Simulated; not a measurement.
# Rb2PCN: complex band structure

Aim: relax a made-up compound, Rb2PCN, and see how good a tunnel barrier it would be. It is built by putting P for part of the N in the Rb2CN2 structure of space group P-1, with the volume rescaled by atomic radii. The parent structure comes from the Materials Project.

Program: an electronic-structure code. Level of theory: PBEsol DFT, plane waves, PAW files, in the first sound run; inputs show where later runs differ. Results are calculated unless marked as measured.

The structure was built from a prototype and need not be the compound's stable phase.

## 1. The starting structure

Symmetry: P1, No. 1, triclinic system. Conventional cell: a = 4.364 Å, b = 4.378 Å, c = 6.128 Å, α = 77.13°, β = 76.73°, γ = 89.19°. Nearest to Rb lie 2 P at 3.01 to 3.44 Å and 3 C at 3.07 to 3.55 Å and 4 N at 3.12 to 3.20 Å and 1 Rb at 3.51 Å. Nearest to Rb lie 2 N at 3.01 to 3.44 Å and 3 C at 3.07 to 3.55 Å and 4 P at 3.12 to 3.20 Å and 1 Rb at 3.51 Å. Nearest to C lie 1 P at 1.27 Å and 1 N at 1.27 Å and 6 Rb at 3.07 to 3.55 Å. Nearest to N lie 1 C at 1.27 Å and 1 P at 2.54 Å and 6 Rb at 3.01 to 3.44 Å. P has 1 C at 1.27 Å and 1 N at 2.54 Å and 6 Rb at 3.01 to 3.44 Å nearest. It derives from Rb2CN2. P for part of the N in the Rb2CN2 structure of space group P-1. Farther neighbours and most contacts between anions are not listed.

## 2. Cell and atoms at rest

The substituted atoms don't fit the parent's cell, so cell and atoms relax together. A small smearing keeps the run stable in case the gap closes on the way.

The input, input.yaml:

```yaml
crystal:
  lattice:
    - [4.3636652757, 0.0, 0.0]
    - [0.0619193078, 4.3774748726, 0.0]
    - [1.4065400099, 1.3448572273, 5.8105568359]
  atoms:
    - { symbol: Rb, position: [0.82530627, 0.8226198, 0.28742246] }
    - { symbol: Rb, position: [0.17469373, 0.1773802, 0.71257754] }
    - { symbol: C, position: [0.5, 0.5, 0.0] }
    - { symbol: "N", position: [0.34772313, 0.34420687, 0.19415914] }
    - { symbol: P, position: [0.65227687, 0.65579313, 0.80584086] }
kpoints:
  mp_grid: { grid: [6, 6, 4] }
scf:
  occupations: { method: gaussian, width: 0.03 }
hamiltonian:
  xc: pbesol
output:
  forces: true
  stress: true
relax:
  f_tol: 0.02
  max_steps: 60
  cell: {}
```

On the command line:

```bash
$ dft run input.yaml --threads 2 --pin off --max-ram 4096MiB --backend cpu --events-out ev --progress --plain --runs-dir out
```

Numbers of over 12 decimals in the logs are rounded to 6 here.

The program printed:

```text
Engine: dft, aarch64-unknown-linux-gnu
Pseudopotentials: kind: paw
Pseudopotential: Rb, paw, valence charge 9, recommended cutoff 420 eV (normal), Rb.paw
Pseudopotential: C, paw, valence charge 4, recommended cutoff 420 eV (normal), C.paw
Pseudopotential: N, paw, valence charge 5, recommended cutoff 420 eV (normal), N.paw
Pseudopotential: P, paw, valence charge 5, recommended cutoff 420 eV (normal), P.paw
Functional definition: PBEsol
  exchange = pbesol_x
  correlation = pbesol_c
Crystal: 5 atoms, lattice volume = 110.992 Å³
Basis set: ecut = 420 eV, 2167 PW (Γ), exchange–correlation on 60×60×90 points (8 copies of the dense FFT grid, shifted against one another)
Bands: 21, of which v1, the nominal top of the filled ones, is band 16 counted from 1 (15 counted from 0)
Symmetry: 1 space group operations
Space group: P1 (ITA 1), of the structure as read, at distance tolerance 4.8e-5 Å
k-points: 76 of 144 (time reversal used)
Non-local potential: Rb, projectors of the file, l = 0: 3, l = 1: 2, l = 2: 2
Non-local potential: C, projectors of the file, l = 0: 2, l = 1: 2, l = 2: 1
Non-local potential: N, projectors of the file, l = 0: 2, l = 1: 2, l = 2: 1
Non-local potential: P, projectors of the file, l = 0: 2, l = 1: 2, l = 2: 2
PAW form: soft (Blöchl's): semilocal exchange-correlation on the pseudo side does not see the compensation charge
PAW frozen core: Rb, regenerated for the run's functional, and the local potential with it (the file was generated under x = pbe(κ = 0.804, μ = 0.219515), c = pbe(β = 0.066725))
PAW frozen core: C, regenerated for the run's functional, and the local potential with it (the file was generated under x = pbe(κ = 0.804, μ = 0.219515), c = pbe(β = 0.066725))
PAW frozen core: N, regenerated for the run's functional, and the local potential with it (the file was generated under x = pbe(κ = 0.804, μ = 0.219515), c = pbe(β = 0.066725))
PAW frozen core: P, regenerated for the run's functional, and the local potential with it (the file was generated under x = pbe(κ = 0.804, μ = 0.219515), c = pbe(β = 0.066725))
PAW one-centre angular grid: Rb, 110 points (default); XC on 64 Gauss nodes
PAW one-centre angular grid: C, 110 points (default); XC on 64 Gauss nodes
PAW one-centre angular grid: N, 110 points (default); XC on 64 Gauss nodes
PAW one-centre angular grid: P, 110 points (default); XC on 64 Gauss nodes
Initial density: superposition of atomic densities (neutral atoms: chi_scale 0, normalization atom), corrected by the library's trained network
Initial wavefunctions: pseudopotential atomic-orbital guess
Functional: x = pbesol(κ = 0.804, μ = 0.123457), c = pbesol(β = 0.046)
SCF iter   1: F=—  HF=-7794.574072 eV  |F-HF|=—  |Δ(HF+E_count)|=         —  Δρ=6.09e-3  dr2=3.04e-2  ethr=1.77e-3  ⟨swp⟩=8.3  Hψ=10403  notcnv=0
preconditioner: auto → Resta (q_TF=auto, 2.218 Å⁻¹)  ε∞=3.3  [insulator: Δε(μ)=2.235 eV  Ē_g=12.248 eV  σ=0.030 eV  W_gap=1.00  n_scr=22 (ndim 8)  ℏωp=18.7 eV  f_vac=0.026  D(μ)=0.00/eV (n_scr^D=0)  ε∞_Penn≈3.3]
SCF iter   2: F=—  HF=-7794.576865 eV  |F-HF|=—  |Δ(HF+E_count)|=   2.79e-3  Δρ=2.61e-3  dr2=6.38e-3  ethr=9.51e-5  ⟨swp⟩=2.6  Hψ=3644  notcnv=0  defer=76
SCF iter   3: F=—  HF=-7794.578737 eV  |F-HF|=—  |Δ(HF+E_count)|=   1.87e-3  Δρ=1.55e-3  dr2=2.13e-3  ethr=1.99e-5  ⟨swp⟩=2.0  Hψ=2786  notcnv=0  defer=76
SCF iter   4: F=—  HF=-7794.579192 eV  |F-HF|=—  |Δ(HF+E_count)|=   4.55e-4  Δρ=2.86e-4  dr2=7.59e-5  ethr=6.65e-6  ⟨swp⟩=2.0  Hψ=2615  notcnv=0  defer=76
SCF iter   5: F=—  HF=-7794.579237 eV  |F-HF|=—  |Δ(HF+E_count)|=   4.51e-5  Δρ=7.74e-5  dr2=1.19e-5  ethr=2.37e-7  ⟨swp⟩=3.1  Hψ=2871  notcnv=0  defer=76
SCF iter   6: F=—  HF=-7794.579246 eV  |F-HF|=—  |Δ(HF+E_count)|=   8.22e-6  Δρ=3.05e-5  dr2=1.27e-6  ethr=3.72e-8  ⟨swp⟩=2.3  Hψ=2220  notcnv=0  defer=76
SCF iter   7: F=-7794.579247 eV  HF=-7794.579247 eV  |F-HF|=5.54e-8  |Δ(HF+E_count)|=   1.15e-6  Δρ=9.30e-6  dr2=9.69e-8  ethr=3.13e-10  ⟨swp⟩=4.0  Hψ=7733  notcnv=0
SCF 1 converged in 7 iterations: F = -7794.579247 eV  dr2 = 9.69e-8
  greatest PAW one-centre occupation: 0.974 electrons in one spin orbital (limit 2), on the Rb atom at site 1 (counted from 0), in its partial waves of l = 0
relax step   1: F+E_penalty+E_count = -7794.57924681 eV  Δ(F+E_penalty+E_count) = +0.000e0 eV  max|allowed force component| = 3.633e1 eV/Å  Δτ_max = 0.0000 Å  P = +26.889 GPa  Ω = 110.992 Å³  (7 SCF iters, dr2 threshold 1.00e-7 eV, accepted)
Crystal: 5 atoms, lattice volume = 119.901 Å³
Basis set: ecut = 420 eV, 2357 PW (Γ), exchange–correlation on 60×60×90 points (8 copies of the dense FFT grid, shifted against one another)
Initial density: handed on by an earlier stage of this run
Initial wavefunctions: those handed on with the density
SCF iter   1: F=—  HF=-7799.733381 eV  |F-HF|=—  |Δ(HF+E_count)|=         —  Δρ=3.28e-2  dr2=1.13e0  ethr=3.10e-3  ⟨swp⟩=7.9  Hψ=9972  notcnv=0
preconditioner: auto → Resta (q_TF=auto, 2.189 Å⁻¹)  ε∞=3.2  [insulator: Δε(μ)=2.620 eV  Ē_g=12.121 eV  σ=0.030 eV  W_gap=1.00  n_scr=22 (ndim 8)  ℏωp=17.9 eV  f_vac=0.039  D(μ)=0.00/eV (n_scr^D=0)  ε∞_Penn≈3.2]
SCF iter   2: F=—  HF=-7799.402534 eV  |F-HF|=—  |Δ(HF+E_count)|=   3.31e-1  Δρ=1.32e-2  dr2=1.45e-1  ethr=3.10e-3  ⟨swp⟩=2.9  Hψ=3628  notcnv=0  defer=75
SCF iter   3: F=—  HF=-7799.356949 eV  |F-HF|=—  |Δ(HF+E_count)|=   4.56e-2  Δρ=3.95e-3  dr2=1.89e-2  ethr=4.52e-4  ⟨swp⟩=3.0  Hψ=3033  notcnv=0  defer=76
SCF iter   4: F=—  HF=-7799.353568 eV  |F-HF|=—  |Δ(HF+E_count)|=   3.38e-3  Δρ=1.78e-3  dr2=4.69e-3  ethr=5.91e-5  ⟨swp⟩=2.4  Hψ=2762  notcnv=0  defer=76
SCF iter   5: F=—  HF=-7799.353101 eV  |F-HF|=—  |Δ(HF+E_count)|=   4.67e-4  Δρ=7.05e-4  dr2=9.24e-4  ethr=1.47e-5  ⟨swp⟩=2.2  Hψ=2738  notcnv=0  defer=76
SCF iter   6: F=—  HF=-7799.353068 eV  |F-HF|=—  |Δ(HF+E_count)|=   3.26e-5  Δρ=2.04e-4  dr2=6.90e-5  ethr=2.89e-6  ⟨swp⟩=2.2  Hψ=2045  notcnv=0  defer=76
SCF iter   7: F=—  HF=-7799.353122 eV  |F-HF|=—  |Δ(HF+E_count)|=   5.37e-5  Δρ=5.30e-5  dr2=3.84e-6  ethr=2.16e-7  ⟨swp⟩=2.2  Hψ=2586  notcnv=0  defer=76
SCF iter   8: F=-7799.353125 eV  HF=-7799.353125 eV  |F-HF|=1.87e-7  |Δ(HF+E_count)|=   2.95e-6  Δρ=7.79e-6  dr2=1.22e-7  ethr=1.56e-9  ⟨swp⟩=6.0  Hψ=6754  notcnv=0
SCF 2 converged in 8 iterations: F = -7799.353125 eV  dr2 = 1.22e-7
relax step   2: F+E_penalty+E_count = -7799.35312499 eV  Δ(F+E_penalty+E_count) = -4.774e0 eV  max|allowed force component| = 1.278e1 eV/Å  Δτ_max = 0.1970 Å  P = +8.967 GPa  Ω = 119.901 Å³  energy of the carried Pulay correction = -7.778e-3 eV  (8 SCF iters, dr2 threshold 5.00e-7 eV, accepted)
[...]
relax step  10: F+E_penalty+E_count = -7800.72934435 eV  Δ(F+E_penalty+E_count) = -9.723e-4 eV  max|allowed force component| = 6.000e-2 eV/Å  Δτ_max = 0.0374 Å  P = -0.061 GPa  Ω = 130.098 Å³  energy of the carried Pulay correction = -1.598e-2 eV  (6 SCF iters, dr2 threshold 3.18e-7 eV, accepted)
relax step  11: F+E_penalty+E_count = -7800.72991756 eV  Δ(F+E_penalty+E_count) = -5.732e-4 eV  max|allowed force component| = 4.756e-2 eV/Å  Δτ_max = 0.0229 Å  P = -0.042 GPa  Ω = 130.078 Å³  energy of the carried Pulay correction = -1.596e-2 eV  (6 SCF iters, dr2 threshold 2.25e-7 eV, accepted)
relax step  12: F+E_penalty+E_count = -7800.73043762 eV  Δ(F+E_penalty+E_count) = -5.201e-4 eV  max|allowed force component| = 9.542e-2 eV/Å  Δτ_max = 0.0243 Å  P = +0.012 GPa  Ω = 130.038 Å³  energy of the carried Pulay correction = -1.593e-2 eV  (7 SCF iters, dr2 threshold 1.41e-7 eV, accepted)
relax step  13: F+E_penalty+E_count = -7800.73055164 eV  Δ(F+E_penalty+E_count) = -1.140e-4 eV  max|allowed force component| = 5.827e-2 eV/Å  Δτ_max = 0.0226 Å  P = -0.076 GPa  Ω = 129.853 Å³  energy of the carried Pulay correction = -1.579e-2 eV  (6 SCF iters, dr2 threshold 5.00e-7 eV, rejected (line search))
relax step  14: F+E_penalty+E_count = -7800.73082820 eV  Δ(F+E_penalty+E_count) = -3.906e-4 eV  max|allowed force component| = 6.276e-3 eV/Å  Δτ_max = 0.0091 Å  P = -0.001 GPa  Ω = 129.825 Å³  energy of the carried Pulay correction = -1.577e-2 eV  (9 SCF iters, accepted)
relax step  15: F+E_penalty+E_count = -7800.77003695 eV  Δ(F+E_penalty+E_count) = -3.921e-2 eV  max|allowed force component| = 1.120e-2 eV/Å  Δτ_max = 0.0000 Å  P = +0.364 GPa  Ω = 129.825 Å³  stress off target by 5.55e-1 GPa  SCF on the basis re-selected at this cell (its energy is not comparable with the rows above)  (8 SCF iters)
relax step  16: F+E_penalty+E_count = -7800.77374992 eV  Δ(F+E_penalty+E_count) = -3.713e-3 eV  max|allowed force component| = 2.009e-1 eV/Å  Δτ_max = 0.0360 Å  P = -0.135 GPa  Ω = 132.208 Å³  energy of the carried Pulay correction = -1.882e-3 eV  (7 SCF iters, dr2 threshold 5.00e-7 eV, accepted)
relax step  17: F+E_penalty+E_count = -7800.77226209 eV  Δ(F+E_penalty+E_count) = +1.488e-3 eV  max|allowed force component| = 8.653e-2 eV/Å  Δτ_max = 0.0341 Å  P = -0.117 GPa  Ω = 133.016 Å³  energy of the carried Pulay correction = -2.585e-3 eV  (6 SCF iters, dr2 threshold 5.00e-7 eV, rejected (line search))
relax step  18: F+E_penalty+E_count = -7800.77471036 eV  Δ(F+E_penalty+E_count) = -9.604e-4 eV  max|allowed force component| = 2.540e-2 eV/Å  Δτ_max = 0.0142 Å  P = -0.012 GPa  Ω = 132.436 Å³  energy of the carried Pulay correction = -2.081e-3 eV  (9 SCF iters, accepted)
relax step  19: F+E_penalty+E_count = -7800.77511532 eV  Δ(F+E_penalty+E_count) = -4.050e-4 eV  max|allowed force component| = 1.121e-2 eV/Å  Δτ_max = 0.0088 Å  P = +0.012 GPa  Ω = 132.313 Å³  energy of the carried Pulay correction = -1.996e-3 eV  (7 SCF iters, dr2 threshold 4.03e-8 eV, accepted)
relax step  20: F+E_penalty+E_count = -7800.77794837 eV  Δ(F+E_penalty+E_count) = -2.833e-3 eV  max|allowed force component| = 1.037e-2 eV/Å  Δτ_max = 0.0000 Å  P = +0.023 GPa  Ω = 132.313 Å³  stress off target by 8.62e-2 GPa  SCF on the basis re-selected at this cell (its energy is not comparable with the rows above)  (6 SCF iters)
relax step  21: F+E_penalty+E_count = -7800.77821663 eV  Δ(F+E_penalty+E_count) = -2.683e-4 eV  max|allowed force component| = 6.172e-3 eV/Å  Δτ_max = 0.0075 Å  P = +0.007 GPa  Ω = 132.332 Å³  energy of the carried Pulay correction = -7.330e-6 eV  (7 SCF iters, dr2 threshold 1.86e-8 eV, accepted)
iter 1 solved again at ethr=7.88e-8 eV; its pass at ethr=3.10e-3 eV (dr2=2.52e-5 eV) is discarded
SCF iter   1: F=—  HF=-7800.778251 eV  |F-HF|=—  |Δ(HF+E_count)|=         —  Δρ=1.69e-5  dr2=3.37e-8  ethr=7.88e-8  ⟨swp⟩=4.9  Hψ=16134  notcnv=0
preconditioner: auto → Resta (q_TF=auto, 2.153 Å⁻¹)  ε∞=3.0  [insulator: Δε(μ)=2.349 eV  Ē_g=12.019 eV  σ=0.030 eV  W_gap=1.00  n_scr=26 (ndim 8)  ℏωp=17.1 eV  f_vac=0.062  D(μ)=0.00/eV (n_scr^D=0)  ε∞_Penn≈3.0]
SCF iter   2: F=—  HF=-7800.778251 eV  |F-HF|=—  |Δ(HF+E_count)|=   1.78e-8  Δρ=8.76e-6  dr2=1.00e-8  ethr=1.05e-10  ⟨swp⟩=3.0  Hψ=3290  notcnv=0
SCF iter   3: F=—  HF=-7800.778251 eV  |F-HF|=—  |Δ(HF+E_count)|=   1.38e-7  Δρ=1.87e-6  dr2=5.36e-9  ethr=3.14e-11  ⟨swp⟩=2.0  Hψ=2665  notcnv=0
SCF iter   4: F=—  HF=-7800.778251 eV  |F-HF|=—  |Δ(HF+E_count)|=  1.18e-10  Δρ=3.34e-7  dr2=2.24e-10  ethr=1.67e-11  ⟨swp⟩=2.0  Hψ=2574  notcnv=0
SCF iter   5: F=—  HF=-7800.778251 eV  |F-HF|=—  |Δ(HF+E_count)|=  1.36e-11  Δρ=1.95e-7  dr2=5.42e-11  ethr=1.00e-12  ⟨swp⟩=5.7  Hψ=6262  notcnv=0
SCF iter   6: F=-7800.778251 eV  HF=-7800.778251 eV  |F-HF|=1.36e-11  |Δ(HF+E_count)|=  2.36e-11  Δρ=7.29e-8  dr2=1.01e-11  ethr=1.00e-12  ⟨swp⟩=5.0  Hψ=5700  notcnv=0
SCF 22 converged in 6 iterations: F = -7800.778251 eV  dr2 = 1.01e-11
relax step  22: F+E_penalty+E_count = -7800.77825094 eV  Δ(F+E_penalty+E_count) = -3.430e-5 eV  max|allowed force component| = 6.146e-3 eV/Å  Δτ_max = 0.0000 Å  P = +0.007 GPa  Ω = 132.332 Å³  stress off target by 2.74e-2 GPa  SCF on the basis re-selected at this cell (its energy is not comparable with the rows above)  (6 SCF iters)
basis re-selected at this cell: Δ(F+E_penalty+E_count) = -3.430e-5 eV, ΔP = +0.000 GPa vs the last step (what re-selecting the basis moved, of the pressure what is left beyond the Pulay correction that the steps carried, after the strain that the cell walked since its last selection, with what the two solves' SCF thresholds leave and, on support functions, any second-order correction that the steps lacked; it is no m [...]
SCF converged after 6 iterations
Free energy (F): -7800.778251 eV
Harris-Foulkes:  -7800.778251 eV  (|F-HF|=1.36e-11)
Internal energy: -7800.778251 eV  (E = F + TS)
E sigma→0 (E₀):  -7800.778251 eV
Fermi energy:    5.344186 eV
--- Per-component energies (eV) ---
  E_band       = -199.288965
  E_kinetic    = 672.364516
  E_local      = -1677.030232  (includes V_loc(G=0)·N_el)
  E_nonlocal   = 458.422774
  E_hartree    = 461.351837
  E_xc         = -425.110023
  E_vxc        = -466.196314  (∫ρ·V_xc dr)
  E_paw        = -5910.290379  (= ΣΔE_a)
  E_vpaw       = -109.553508  (= ΣTr[D̂ρ^β])
  E_aug_tail   = 0.000100  (compensation charges beyond the density's cutoff)
  E_ewald      = -1380.829481
  E_core_change = 0.342637  (= ΣΔE_core)
  E_smearing   = -0.000000  (= −TS)
  E_closure    = -0.000000  (closes the sum)
  Σ components = -7800.778251   (vs F -7800.778251, Δ=0.00e0)
--- Forces (eV/Å), atoms counted from 1 ---
  atom   1  Rb    -0.00065471     0.00102620     0.00212079
  atom   2  Rb    -0.00096168    -0.00031178    -0.00098947
  atom   3  C     -0.00422904     0.00572140     0.00474522
  atom   4  N      0.00464235    -0.00447475    -0.00614570
  atom   5  P      0.00120326    -0.00196107     0.00026832
  max |Σ_I F_I| component: 8.40e-7 eV/Å
--- Stress (GPa, compression-positive) ---
       -0.003129      -0.010095       0.014489
       -0.010095       0.020838      -0.002421
        0.014489      -0.002421       0.004283
  P = ⅓ Tr σ = 0.0073 GPa (0.073 kbar)
--- Relaxed structure (19 steps of the walk, 17 accepted, 3 SCFs on fresh bases) ---
  F+E_penalty+E_count = -7800.77825094 eV   max|allowed force component| = 6.146e-3 eV/Å   (the final SCF, on the basis selected at the relaxed cell)
  cell:  # Å, volume = 132.3320 Å³
    - [4.549885, -0.016762, 0.205963]
    - [0.047747, 4.838664, -0.201913]
    - [1.735653, 1.209321, 6.037972]
  atoms:
    - { symbol: Rb, position: [0.897416, 0.814295, 0.235651] }
    - { symbol: Rb, position: [0.176387, 0.231322, 0.692679] }
    - { symbol: C, position: [0.462796, 0.459191, 0.044589] }
    - { symbol: N, position: [0.341026, 0.296674, 0.213949] }
    - { symbol: P, position: [0.622375, 0.698518, 0.813133] }
```

Wall time 2.6 min (2 threads of Arm Neoverse V2, shared host); peak memory 0.48 GiB; 5.2 min of CPU time.

Relaxation path:

```tsv
step	energy less that of the first step (eV)	largest force component (eV/Å)	pressure (GPa)	volume (Å³)
1	0.0000	36.3255	26.89	110.99
2	-4.7739	12.7850	8.97	119.90
3	-5.8571	4.4641	2.44	127.29
4	-6.0577	1.7404	1.16	129.24
5	-6.1344	0.2475	-0.38	131.14
6	-6.1464	0.1457	0.11	130.24
7	-6.1480	0.0616	0.05	130.07
8	-6.1486	0.0749	-0.07	130.12
9	-6.1491	0.0714	-0.07	130.15
10	-6.1501	0.0600	-0.06	130.10
11	-6.1507	0.0476	-0.04	130.08
12	-6.1512	0.0954	0.01	130.04
13	-6.1513	0.0583	-0.08	129.85
14	-6.1516	0.0063	0.00	129.82
15*	-6.1908	0.0112	0.36	129.82
16	-6.1945	0.2009	-0.14	132.21
17	-6.1930	0.0865	-0.12	133.02
18	-6.1955	0.0254	-0.01	132.44
19	-6.1959	0.0112	0.01	132.31
20*	-6.1987	0.0104	0.02	132.31
21	-6.1990	0.0062	0.01	132.33
22*	-6.1990	0.0061	0.01	132.33
```

Relaxation steps marked * repeat the geometry before them on a plane-wave basis chosen anew for their cell, so energy and pressure can jump there. Relaxation steps 13, 17 were tried and not accepted.

```tsv
cell as run	before	after	change
a (Å)	4.364	4.555	+4.4 %
b (Å)	4.378	4.843	+10.6 %
c (Å)	6.128	6.398	+4.4 %
α (°)	77.13	81.25	+5.3 %
β (°)	76.73	71.76	-6.5 %
γ (°)	89.19	89.75	+0.6 %
volume (Å³/atom)	22.20	26.47	+19.2 %
```

The atoms that moved most (Å, as changes of fractional coordinates times the final cell):

```tsv
atom	dx	dy	dz	length
Rb1	0.238	-0.104	-0.296	0.394
C3	-0.094	-0.143	0.270	0.319
Rb2	-0.024	0.237	-0.131	0.272
P5	-0.121	0.216	0.029	0.250
N4	0.002	-0.206	0.128	0.242
```

The relaxed structure:

```xyz
5
Lattice="4.5499 -0.0168 0.2060 0.0477 4.8387 -0.2019 1.7357 1.2093 6.0380" Properties=species:S:1:pos:R:3 pbc="T T T"
Rb    4.5310    4.2100    1.4433
Rb    2.0158    1.9540    4.1720
C     2.2050    2.2680    0.2718
N     1.9371    1.6885    1.3022
P     4.2764    4.3528    4.8968
```

Numbers from this step:

```
free energy  : -7800.7783 eV
Fermi energy : 5.344 eV
pressure     : 0.007331 GPa
```

The largest force component on a free atom ends at 0.0061 eV/Å.

(Continued in part 2 of 3.)

[Logs are printed without paths, hosts, clocks, repeated set-up lines and the standing remarks that a program may print on its own settings, such as how far it seeks lower states.]

[Hosts, paths, dates, database ids (printed as entryN), source tags and the programs' standing remarks are cut or masked in the printed files.]
